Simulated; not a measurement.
# A ladder of settings on HfO2(111) slab (54 atoms), part 3 of 3

One fixed geometry of HfO2(111) slab (54 atoms) is solved on a ladder of settings. A setting counts as converged where the r.m.s. difference of forces stays under 1 % of the r.m.s. force.

Kohn-Sham DFT, PBE, PAW (set soft_2), plane waves.

The cell: 18 Hf and 36 O. Beside vacuum, support functions can miss their usual error bounds without a warning. Spin–orbit coupling is left out.

So far. Step 5 (Isolated slab (cell lengthened by the program)): Forces differ from the reference by 1.6 meV/Å r.m.s., 0.39 % of their size; the energy by -0.082 meV/atom. It took 2.1 times the reference's time (shared host, so rough). Step 6 (Functional PBEsol): Forces differ from the reference by 111 meV/Å r.m.s., 26 % of their size; the gap by -0.097 eV.

### 8. What the reference run shows (continued)

Electrostatic potential energy in the ca plane at fractional y = 0.000, with atoms of Hf and O within 0.2 Å of it. With pseudopotentials it is smooth inside the atoms' cores, unlike the true potential.

Ten even steps from '0' (-34 eV) to '9' (11 eV), each cell a mean:
```
99999999999740001671038999999820399999999999
99999999999874225888788899998887899999999999
99999999999988778999877789988778999999999999
99999999999999999998766789987667899999999999
99999999999999889998876789987667899999999999
99999999999986567899888889988788999999999999
99999999999862003785478999999864699999999999
99999999998740001660028999999810189999999999
99999999999740001661038999999820289999999999
99999999999874225787678899998876899999999999
99999999999988778998877789988778999999999999
99999999999999999998765689987667899999999999
99999999999999889998766789987678899999999999
99999999999986567899887889988888999999999999
99999999999862003785468999999853599999999999
99999999998730001661018999999810179999999999
99999999999740001672028999999830289999999999
99999999999874225788678899998887899999999999
99999999999988778898877889987778999999999999
99999999999999999998766789987667899999999999
99999999999998888998776789987678899999999999
99999999999986567899888889988888999999999999
99999999999862003785368999999853699999999999
99999999998740001660028999999710189999999999
```
Columns run along c (17.3 Å; values clipped at the 3rd and 97th percentile), rows up along a (10.8 Å). Atoms in or near the plane, at fractional coordinates: Hf at (0.33, 0.33), O at (0.46, 0.33), O at (0.71, 0.00), Hf at (0.33, 0.67), O at (0.46, 0.66), O at (0.71, 0.34), Hf at (0.33, 0.00), O at (0.46, 0.00), O at (0.71, 0.66).

Mean Löwdin charges: Hf +1.51, O -0.70 e. The largest share in the top eV of filled states is O p (93 % of the projected weight), and in the lowest eV of empty states Hf d (84 % of the projected weight). The potential stands 6.40 eV above the highest filled level over the upper face and 6.40 eV under the lower one, a reading of the ionisation potential at this level on the run's k-points.

### 9. Distances and neighbours

Bonds and neighbours are counted at the geometry of the runs.

Normalised to the volume that the atoms fill. g(r), total and by pair (bins of 0.1 Å):

| r (Å) | total | O-O | O-Hf | Hf-Hf |
| --- | --- | --- | --- | --- |
| 2.05 | 0.00 | 0.00 | 0.00 | 0.00 |
| 2.15 | 5.01 | 0.00 | 11.30 | 0.00 |
| 2.25 | 4.34 | 0.00 | 9.77 | 0.00 |
| 2.35 | 0.00 | 0.00 | 0.00 | 0.00 |
| 2.45 | 0.56 | 1.26 | 0.00 | 0.00 |
| 2.55 | 4.13 | 9.29 | 0.00 | 0.00 |
| 2.65 | 0.10 | 0.22 | 0.00 | 0.00 |
| 2.75 | 0.00 | 0.00 | 0.00 | 0.00 |
| 2.85 | 0.00 | 0.00 | 0.00 | 0.00 |
| 2.95 | 0.00 | 0.00 | 0.00 | 0.00 |
| 3.05 | 0.00 | 0.00 | 0.00 | 0.00 |
| 3.15 | 0.00 | 0.00 | 0.00 | 0.00 |
| 3.25 | 0.00 | 0.00 | 0.00 | 0.00 |
| 3.35 | 0.00 | 0.00 | 0.00 | 0.00 |
| 3.45 | 0.00 | 0.00 | 0.00 | 0.00 |
| 3.55 | 4.76 | 7.02 | 0.00 | 14.70 |
| 3.65 | 2.42 | 3.75 | 0.00 | 6.80 |
| 3.75 | 0.00 | 0.00 | 0.00 | 0.00 |
| 3.85 | 0.00 | 0.00 | 0.00 | 0.00 |
| 3.95 | 0.00 | 0.00 | 0.00 | 0.00 |
| 4.05 | 0.00 | 0.00 | 0.00 | 0.00 |
| 4.15 | 2.36 | 0.00 | 5.31 | 0.00 |
| 4.25 | 3.91 | 0.00 | 8.79 | 0.00 |
| 4.35 | 0.99 | 2.22 | 0.00 | 0.00 |
| 4.45 | 0.93 | 2.08 | 0.00 | 0.00 |
| 4.55 | 0.00 | 0.00 | 0.00 | 0.00 |
| 4.65 | 0.00 | 0.00 | 0.00 | 0.00 |
| 4.75 | 0.00 | 0.00 | 0.00 | 0.00 |
| 4.85 | 0.00 | 0.00 | 0.00 | 0.00 |
| 4.95 | 0.01 | 0.03 | 0.00 | 0.00 |
| 5.05 | 1.15 | 1.71 | 0.00 | 3.49 |
| 5.15 | 0.27 | 0.41 | 0.00 | 0.82 |
| 5.25 | 0.00 | 0.00 | 0.00 | 0.00 |
| 5.35 | 0.00 | 0.00 | 0.00 | 0.00 |
| 5.45 | 0.35 | 0.00 | 0.80 | 0.00 |
| 5.55 | 3.23 | 0.00 | 7.28 | 0.00 |
| 5.65 | 2.36 | 5.24 | 0.07 | 0.00 |
| 5.75 | 0.73 | 1.65 | 0.00 | 0.00 |
| 5.85 | 0.00 | 0.00 | 0.00 | 0.00 |
| 5.95 | 0.00 | 0.00 | 0.00 | 0.00 |
| 6.05 | 0.00 | 0.00 | 0.00 | 0.00 |
| 6.15 | 0.88 | 1.40 | 0.00 | 2.34 |
| 6.25 | 2.93 | 4.32 | 0.00 | 9.12 |
| 6.35 | 0.01 | 0.02 | 0.00 | 0.00 |

Bonds by pair of elements; cutoffs follow the first minimum of g(r), held within bounds set by covalent radii, and pairs that aren't listed don't count as bonded:

| pair A-B | cutoff (Å) | bonds | mean length (Å) | spread (Å) | shortest (Å) | B about A | A about B |
| --- | --- | --- | --- | --- | --- | --- | --- |
| O-Hf | 2.82 | 132 | 2.20 | 0.029 | 2.12 | 3.67 | 7.33 |

How many atoms have how many bonded neighbours:

| element | mean | 3 | 4 | 7 | 8 |
| --- | --- | --- | --- | --- | --- |
| Hf | 7.33 | 0 | 0 | 12 | 6 |
| O | 3.67 | 12 | 24 | 0 | 0 |

Bond angles (no mean is given where the spread exceeds 20°):

| angle | count | mean (°) | spread (°) |
| --- | --- | --- | --- |
| O-Hf-O | 420 | - | - |
| Hf-O-Hf | 180 | 109 | 1 |

Bond length by coordination (bonds to H left out):

| element | coordination | atoms | mean bond length (Å) |
| --- | --- | --- | --- |
| Hf | 7 | 12 | 2.2 |
| Hf | 8 | 6 | 2.20 |
| O | 3 | 12 | 2.20 |
| O | 4 | 24 | 2.20 |

For some of the pairs, g(r) has its first main peak near 2.54 Å (O-O), 2.20 Å (O-Hf) and 3.59 Å (Hf-Hf). Counting bonds as in the table, 67 % of Hf atoms have 7 and 67 % of O atoms have 4 bonded neighbours.

A closer look about Hf52, which bears the longest force: 8 atoms, nearest first, numbered in the order of the input, with positions taken from that point.

| atom | x | y | z | distance (Å) | bonds | Löwdin charge (e) | Fx | Fy | Fz (eV/Å) |
| --- | --- | --- | --- | --- | --- | --- | --- | --- | --- |
| Hf52 | 0.00 | 0.00 | 0.00 | 0.00 | 7 | 1.54 | 0.35 | 0.56 | -1.01 |
| O26 | 0.02 | -2.02 | -0.75 | 2.16 | 4 | -0.69 | -0.05 | -0.35 | 0.13 |
| O35 | -1.74 | 1.08 | -0.75 | 2.18 | 4 | -0.69 | -0.51 | -0.69 | -0.30 |
| O54 | -1.79 | -1.03 | 0.73 | 2.19 | 3 | -0.73 | 0.19 | 0.13 | 0.73 |
| O51 | 0.02 | -0.02 | -2.21 | 2.21 | 4 | -0.68 | 0.27 | 0.51 | 0.37 |
| O18 | 1.84 | -1.00 | 0.70 | 2.21 | 3 | -0.74 | -0.37 | -0.04 | 0.83 |
| O9 | -0.03 | 2.12 | 0.71 | 2.24 | 3 | -0.74 | 0.49 | -0.06 | 0.76 |
| O53 | 1.83 | 1.08 | -0.72 | 2.25 | 4 | -0.69 | -0.37 | -0.09 | -0.82 |

The column of bonds counts only the pairs O-Hf within 2.82 Å; other neighbours, such as metal atoms beside each other in a compound, aren't counted, and periodic images can show an atom twice.

### 10. Outcome

```json
{"free energy per atom": "-5620.3254 eV/atom", "r.m.s. force component": "0.4242 eV/Å", "gap (highest filled to lowest empty level)": "4.118 eV", "potential in mid-vacuum, over the Fermi level": "6.399 eV", "wall time of the 5 DFT runs": "9.1 min"}
```

Tightening the reference moves its forces by 0.39 % with cutting off the images along the normal, within the tolerance. No finished run tests a higher cutoff or a denser k-mesh on its own, so convergence there is open. Of the other numerical variants, support functions low (0.29 %) stays within 1 % of the reference. Among the changes of functional, dispersion, potentials or spin set against this reference, functional PBEsol moves the forces most, by 111 meV/Å r.m.s. (26 %). At 54 atoms the run with support functions low takes roughly 4.7 times the time of plane waves (whose run also made extra analyses, so the like-for-like ratio is larger), in 15 SCF cycles against 10. Differences between support functions and plane waves include what basis error the plane-wave run still has.

Between filled and empty levels lie 4.12 eV on the run's k-points; the mesh holds the band edges only if they fold onto it, so the gap at this level can be narrower or closed, and states at the surface or the caps may set it. The potential stands 6.40 eV above the highest filled level over the upper face and 6.40 eV under the lower one, a reading of the ionisation potential at this level on the run's k-points. Counting bonds as in the table, 67 % of Hf atoms have 7 and 67 % of O atoms have 4 bonded neighbours.

Caveats: The geometry was built by rule, was displaced at random and isn't relaxed at this level: its force components are 0.42 eV/Å r.m.s.

Measured cost of this study's runs, whether or not they are used above (HfO2, 54 atoms, k-mesh 1×2×1, cutoff 420 eV), all on 4 threads of Arm Neoverse V2, shared host:

| run | level | runs | wall time |
| --- | --- | --- | --- |
| SCF and DOS | PBE | 2 | 58 s to 2 min each |
| SCF | PBE, low-accuracy support functions | 1 | 4.6 min |
| SCF and DOS | RPBE | 1 | 48 s |
| SCF and DOS | PBEsol | 1 | 46 s |

[Logs are printed without paths, hosts, clocks, repeated set-up lines and the standing remarks that a program may print on its own settings, such as how far it seeks lower states.]

[Hosts, paths, dates, database ids (printed as entryN), source tags and the programs' standing remarks are cut or masked in the printed files.]
